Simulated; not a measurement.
# A low-energy model for K2MoF6 (started from the K2PtCl6 type) (Fm-3m): bands, U and J

Wanted: the parameters of a Hubbard-Kanamori model for K2MoF6 (started from the K2PtCl6 type) (Fm-3m).

Method: non-magnetic PBE, then constrained RPA, plane waves, PAW.

The structure was built from a prototype and need not be the compound's stable phase.

## 1. The structure

Symmetry: Fm-3m, No. 225, cubic system. The conventional cell has a = 8.592 Å, b = 8.592 Å, c = 8.592 Å, α = 90.00°, β = 90.00°, γ = 90.00°. Nearest to K lie 12 F at 3.04 Å. Nearest to Mo lie 6 F at 1.97 Å. Nearest to F lie 1 Mo at 1.97 Å and 4 K at 3.04 Å. Farther neighbours and most contacts between anions are not listed.

The structure was relaxed with PBE. The structure type comes from a generator and need not be one that this composition takes. The structure was generated from a model, not taken from a measurement. The runs that relaxed it are not among those shown. The program's search for lower electronic states was switched off, so nothing shows that the state found is the lowest. The default PAW set here is soft_2. Its files were made with PBE.

## 2. PBE bands and orbital weights

This step: DFT, PBE, plane waves, PAW.

The input, input.yaml:

```yaml
crystal:
  lattice:
    - [4.29597535, 0.0, 4.29597535]
    - [4.29597535, 4.29597535, 0.0]
    - [0.0, 4.29597535, 4.29597535]
  atoms:
    - { symbol: K, position: [0.25, 0.25, 0.25] }
    - { symbol: K, position: [0.75, 0.75, 0.75] }
    - { symbol: Mo, position: [0.0, 0.0, 0.0] }
    - { symbol: F, position: [0.228923695, 0.228923695, 0.771076305] }
    - { symbol: F, position: [0.771076305, 0.771076305, 0.228923695] }
    - { symbol: F, position: [0.228923695, 0.771076305, 0.228923695] }
    - { symbol: F, position: [0.771076305, 0.228923695, 0.771076305] }
    - { symbol: F, position: [0.771076305, 0.228923695, 0.228923695] }
    - { symbol: F, position: [0.228923695, 0.771076305, 0.771076305] }
kpoints:
  mp_grid: { grid: [8, 8, 8] }
  band_path:
    path:
      - [[0.0, 0.0, 0.0], [0.5, 0.0, 0.5], [0.625, 0.25, 0.625]]
      - [[0.375, 0.375, 0.75], [0.0, 0.0, 0.0], [0.5, 0.5, 0.5], [0.5, 0.25, 0.75], [0.5, 0.0, 0.5]]
    npoints: 10
hamiltonian:
  xc: pbe
scf:
  occupations: { method: gaussian, width: 0.08 }
  n_extra_bands: 19
  max_iter: 150
  lower_state_search: "off"
output:
  eigenvalues: true
  forces: true
  stress: true
  fatbands: true
  write_density: true
  write_potential: true
  elf: true
  volumetric_format: npy
```

Run with:

```
$ dft run input.yaml --threads 4 --pin off --max-ram 14745MiB --backend cpu --events-out ev --progress --plain --runs-dir out
```

Numbers of over 12 decimals in the logs are rounded to 6 here.

Output:

```text
scf.n_extra_bands = 19 over 37 filled bands (N_el = 74.0): the run solves 56 bands
Engine: dft, aarch64-unknown-linux-gnu
Pseudopotentials: kind: paw
Pseudopotential: K, paw, valence charge 9, recommended cutoff 420 eV (normal), K.paw
Pseudopotential: Mo, paw, valence charge 14, recommended cutoff 420 eV (normal), Mo.paw
Pseudopotential: F, paw, valence charge 7, recommended cutoff 420 eV (normal), F.paw
Functional definition: PBE
  parameter kappa = 0.804
  parameter beta = 0.066725
  exchange = pbe_x(kappa = kappa, mu = beta*pi^2/3)
  correlation = pbe_c(beta = beta)
Crystal: 9 atoms, lattice volume = 158.568 Å³
Basis set: ecut = 420 eV, 3119 PW (Γ), exchange–correlation on 90×90×90 points (8 copies of the dense FFT grid, shifted against one another)
Bands: 56, of which v1, the nominal top of the filled ones, is band 37 counted from 1 (36 counted from 0)
Symmetry: 48 space group operations
Space group: Fm-3m (ITA 225), of the structure as read, at distance tolerance 5.4e-5 Å
k-points: 29 of 512
Non-local potential: K, projectors of the file, l = 0: 3, l = 1: 2, l = 2: 2
Non-local potential: Mo, projectors of the file, l = 0: 3, l = 1: 2, l = 2: 2, l = 3: 1
Non-local potential: F, projectors of the file, l = 0: 2, l = 1: 2, l = 2: 1
PAW form: soft (Blöchl's): semilocal exchange-correlation on the pseudo side does not see the compensation charge
PAW one-centre angular grid: K, 110 points (default); XC on 64 Gauss nodes
PAW one-centre angular grid: Mo, 590 points (default); XC on 64 Gauss nodes
PAW one-centre angular grid: F, 110 points (default); XC on 64 Gauss nodes
Initial density: superposition of atomic densities (neutral atoms: chi_scale 0, normalization atom), corrected by the library's trained network
Initial wavefunctions: pseudopotential atomic-orbital guess
Functional: x = pbe(κ = 0.804, μ = 0.219515), c = pbe(β = 0.066725)
SCF iter   1: F=—  HF=-12888.444677 eV  |F-HF|=—  |Δ(HF+E_count)|=         —  Δρ=1.42e-3  dr2=6.43e-3  ethr=1.77e-3  ⟨swp⟩=5.4  Hψ=6393  notcnv=0  defer=222
preconditioner: auto → LDOS  [metal: Δε(μ)=0.004 eV  Ē_g=16.971 eV  σ=0.080 eV  W_gap=0.03  n_scr=26 (ndim 8)  ℏωp=23.2 eV  f_vac=0.201  D(μ)=32.30/eV (n_scr^D=608)  β→1.0]
SCF iter   2: F=—  HF=-12888.447659 eV  |F-HF|=—  |Δ(HF+E_count)|=   2.98e-3  Δρ=1.02e-3  dr2=3.03e-3  ethr=8.69e-6  ⟨swp⟩=2.1  Hψ=2682  notcnv=0  defer=274
SCF iter   3: F=—  HF=-12888.447619 eV  |F-HF|=—  |Δ(HF+E_count)|=   3.91e-5  Δρ=9.69e-4  dr2=2.60e-3  ethr=4.10e-6  ⟨swp⟩=1.0  Hψ=1323  notcnv=0  defer=274
SCF iter   4: F=—  HF=-12888.447511 eV  |F-HF|=—  |Δ(HF+E_count)|=   1.08e-4  Δρ=9.33e-4  dr2=2.25e-3  ethr=3.52e-6  ⟨swp⟩=1.0  Hψ=1323  notcnv=0  defer=274
SCF iter   5: F=—  HF=-12888.447314 eV  |F-HF|=—  |Δ(HF+E_count)|=   1.97e-4  Δρ=8.02e-4  dr2=1.44e-3  ethr=3.04e-6  ⟨swp⟩=1.0  Hψ=1323  notcnv=0  defer=274
SCF iter   6: F=—  HF=-12888.447042 eV  |F-HF|=—  |Δ(HF+E_count)|=   2.72e-4  Δρ=4.15e-4  dr2=2.42e-4  ethr=1.95e-6  ⟨swp⟩=2.0  Hψ=1385  notcnv=0  defer=274
SCF iter   7: F=—  HF=-12888.447011 eV  |F-HF|=—  |Δ(HF+E_count)|=   3.14e-5  Δρ=7.57e-5  dr2=5.27e-6  ethr=3.27e-7  ⟨swp⟩=2.0  Hψ=1825  notcnv=0  defer=274
SCF iter   8: F=—  HF=-12888.447185 eV  |F-HF|=—  |Δ(HF+E_count)|=   1.74e-4  Δρ=1.25e-5  dr2=2.07e-7  ethr=7.12e-9  ⟨swp⟩=2.0  Hψ=2399  notcnv=0  defer=274
SCF iter   9: F=-12888.447185 eV  HF=-12888.447185 eV  |F-HF|=1.09e-8  |Δ(HF+E_count)|=   5.67e-9  Δρ=1.94e-6  dr2=3.70e-9  ethr=1.35e-10  ⟨swp⟩=14.8  Hψ=12192  notcnv=0
SCF 1 converged in 9 iterations: F = -12888.447185 eV  dr2 = 3.70e-9
  greatest PAW one-centre occupation: 0.998 electrons in one spin orbital (limit 2), on the Mo atom at site 2 (counted from 0), in its partial waves of l = 0
NSCF: frozen V_eff on 62 k-points
SCF converged after 9 iterations
Free energy (F): -12888.447185 eV
Harris-Foulkes:  -12888.447185 eV  (|F-HF|=1.09e-8)
Internal energy: -12888.343840 eV  (E = F + TS)
E sigma→0 (E₀):  -12888.395512 eV
Entropy (-TS):   -0.103345 eV (-11.483 meV/atom)
Fermi energy:    5.431696 eV
--- Per-component energies (eV) ---
  E_band       = -755.666648
  E_kinetic    = 2181.945234
  E_local      = -7107.557627  (includes V_loc(G=0)·N_el)
  E_nonlocal   = 607.677124
  E_hartree    = 2663.285338
  E_xc         = -930.367347
  E_vxc        = -1169.147277  (∫ρ·V_xc dr)
  E_paw        = -5966.095717  (= ΣΔE_a)
  E_vpaw       = -595.168844  (= ΣTr[D̂ρ^β])
  E_aug_tail   = 0.012321  (compensation charges beyond the density's cutoff)
  E_ewald      = -4337.243164
  E_smearing   = -0.103345  (= −TS)
  E_closure    = -0.000000  (closes the sum)
  Σ components = -12888.447185   (vs F -12888.447185, Δ=0.00e0)
--- Forces (eV/Å), atoms counted from 1 ---
  atom   1  K     -0.00000000    -0.00000000     0.00000000
  atom   2  K      0.00000000     0.00000000     0.00000000
  atom   3  Mo     0.00000000    -0.00000000     0.00000000
  atom   4  F      0.00223783     0.00000000     0.00000000
  atom   5  F     -0.00223783     0.00000000    -0.00000000
  atom   6  F     -0.00000000     0.00000000     0.00223783
  atom   7  F      0.00000000     0.00000000    -0.00223783
  atom   8  F     -0.00000000     0.00223783     0.00000000
  atom   9  F     -0.00000000    -0.00223783     0.00000000
  max |Σ_I F_I| component: 9.70e-18 eV/Å
--- Stress (GPa, compression-positive) ---
        0.093116      -0.000000       0.000000
        0.000000       0.093116      -0.000000
        0.000000       0.000000       0.093116
  P = ⅓ Tr σ = 0.0931 GPa (0.931 kbar)
--- Band table (eV; the first three rows and the last of 29) ---
  k-point 0: bands = [... 33 lower, 0.4409, 0.4409, 0.4409, 5.3915, 5.3915, 5.3915, 7.7360, 9.0837, ... 15 higher]
  k-point 1: bands = [... 33 lower, 0.4204, 0.4204, 0.4284, 5.3989, 5.4031, 5.4031, 7.8953, 9.0681, ... 15 higher]
  k-point 2: bands = [... 33 lower, 0.3669, 0.3669, 0.3957, 5.4156, 5.4302, 5.4302, 8.3411, 9.0320, ... 15 higher]
  k-point 28: bands = [... 33 lower, 0.1565, 0.3158, 0.3158, 5.4619, 5.4619, 5.5349, 8.6480, 9.0542, ... 15 higher]
```

Wall time 10 s (4 threads of Arm Neoverse V1, shared host); peak memory 0.7 GiB; 39 s of CPU time.

Numbers from this step:

```
pressure : 0.09312 GPa
```

The electronic bands at the labelled points (eV, zero at the Fermi level):

```csv
point,band 34,band 35,band 36,band 37,band 38,band 39,band 40,band 41
Γ,-4.99,-4.99,-4.99,-0.04,-0.04,-0.04,2.30,3.65
halfway,-5.12,-5.12,-5.00,-0.04,0.03,0.03,3.03,3.49
X,-5.27,-5.27,-5.00,-0.04,0.10,0.10,3.06,3.73
halfway,-5.26,-5.26,-5.02,-0.03,0.10,0.10,3.10,3.71
U,-5.23,-5.21,-5.06,-0.01,0.08,0.09,3.20,3.65
jump to K,-5.23,-5.21,-5.06,-0.01,0.08,0.09,3.20,3.65
halfway,-5.11,-5.08,-5.05,0.00,0.01,0.02,3.16,3.55
Γ,-4.99,-4.99,-4.99,-0.04,-0.04,-0.04,2.30,3.65
halfway,-5.06,-5.06,-5.04,-0.02,0.00,0.00,2.91,3.60
L,-5.15,-5.15,-5.09,0.01,0.03,0.03,3.55,3.55
halfway,-5.20,-5.13,-5.11,0.02,0.03,0.07,3.36,3.59
W,-5.28,-5.12,-5.12,0.03,0.03,0.10,3.22,3.62
halfway,-5.27,-5.22,-5.03,-0.02,0.08,0.10,3.13,3.69
X,-5.27,-5.27,-5.00,-0.04,0.10,0.10,3.06,3.73
```

Of the projections kept (Mo 4d, F 2p), the largest for each band there; the rest of the weight can lie on other orbitals:

```csv
point,band 34,band 35,band 36,band 37,band 38,band 39,band 40,band 41
Γ,F 2p 1.00,F 2p 1.00,F 2p 1.00,Mo 4d 0.74,Mo 4d 0.74,Mo 4d 0.74,-,Mo 4d 0.67
X,F 2p 0.99,F 2p 0.99,F 2p 1.00,Mo 4d 0.75,Mo 4d 0.76,Mo 4d 0.76,Mo 4d 0.68,Mo 4d 0.67
U,F 2p 0.99,F 2p 1.00,F 2p 1.00,Mo 4d 0.75,Mo 4d 0.75,Mo 4d 0.75,Mo 4d 0.67,Mo 4d 0.67
K,F 2p 0.99,F 2p 1.00,F 2p 1.00,Mo 4d 0.75,Mo 4d 0.75,Mo 4d 0.75,Mo 4d 0.67,Mo 4d 0.67
Γ,F 2p 1.00,F 2p 1.00,F 2p 1.00,Mo 4d 0.74,Mo 4d 0.74,Mo 4d 0.74,-,Mo 4d 0.67
L,F 2p 0.99,F 2p 0.99,F 2p 1.00,Mo 4d 0.75,Mo 4d 0.75,Mo 4d 0.75,Mo 4d 0.68,Mo 4d 0.68
```

Valence density in the ac plane of the conventional cell at fractional y = 0.000, with atoms of Mo and F within 0.2 Å of it. It is the smooth field of the valence electrons, not physical close to the nuclei.

Ten even steps from '_' (0 e/Å³) to '@' (12 e/Å³), each cell a mean:
```
++--..__--##++..__________________::##++..__::==
::..______....______________________....____..::
________________________________________________
..____________________________________________..
##::__________________....__________________..++
@@--________________..++##::________________..##
--..________________..##@@--__________________::
______________________--==..____________________
________________________________________________
______________________....______________________
__________..--::____..--==::____..--::__________
__________--@@##..__::++++==..__==@@##..________
__________::##++..__::==++--..__--##++..________
____________....____..::::..______....__________
________________________________________________
______________________....______________________
..__________________..++##::__________________..
##::________________..##@@--________________..++
@@--__________________::--..________________..##
==..__________________________________________--
________________________________________________
..____________________________________________..
==::____..--::____________________..--::____..--
++==..__==@@##..__________________--@@##..__::++
```
Columns run along a (8.6 Å), rows up along c (8.6 Å), edges of the conventional cell, whose origin can differ from the input's. Atoms in or near the plane, at fractional coordinates: Mo at (0.00, 0.00), Mo at (0.50, 0.50), F at (0.23, 0.00), F at (0.73, 0.50), F at (0.27, 0.50), F at (0.77, 0.00), F at (0.00, 0.23), F at (0.50, 0.73), F at (0.00, 0.77), F at (0.50, 0.27).

Electrostatic potential energy in the ac plane of the conventional cell at fractional y = 0.000, with atoms of Mo and F within 0.2 Å of it. With pseudopotentials it is smooth inside the atoms' cores, unlike the true potential.

Ten even steps from '0' (-54 eV) to '9' (10 eV), each cell a mean:
```
004742379999999994226610
136886799999999998678751
678999999999999999999876
579999999999999999999986
249999999997689999999972
248999999973259999999962
469999999962148999999984
999999999984369999999999
999999999987788999999999
999999899864357898999999
999996447730015864589999
999994225610003731269999
999994226610004742379999
999998678751136886799999
999999999876678999999999
999999999986579999999999
689999999972249999999997
259999999962248999999973
148999999984469999999962
369999999999999999999984
788999999999999999999987
357898999999999999899864
015864589999999996447730
003731269999999994225610
```
Columns run along a (8.6 Å; values clipped at the 3rd and 97th percentile), rows up along c (8.6 Å), edges of the conventional cell, whose origin can differ from the input's. Atoms in or near the plane, at fractional coordinates: Mo at (0.00, 0.00), Mo at (0.50, 0.50), F at (0.23, 0.00), F at (0.73, 0.50), F at (0.27, 0.50), F at (0.77, 0.00), F at (0.00, 0.23), F at (0.50, 0.73), F at (0.00, 0.77), F at (0.50, 0.27).

(Continued in part 2 of 2.)

[Paths, hosts, dates, memory and timing lines, banners, echoed tables and standing remarks are left out of the program output.]

[Logs are printed without paths, hosts, clocks, repeated set-up lines and the standing remarks that a program may print on its own settings, such as how far it seeks lower states.]

[Runs of the session that timed out or met a known fault of the program may be left out.]

[Hosts, paths, dates, database ids (printed as entryN), source tags and the programs' standing remarks are cut or masked in the printed files.]
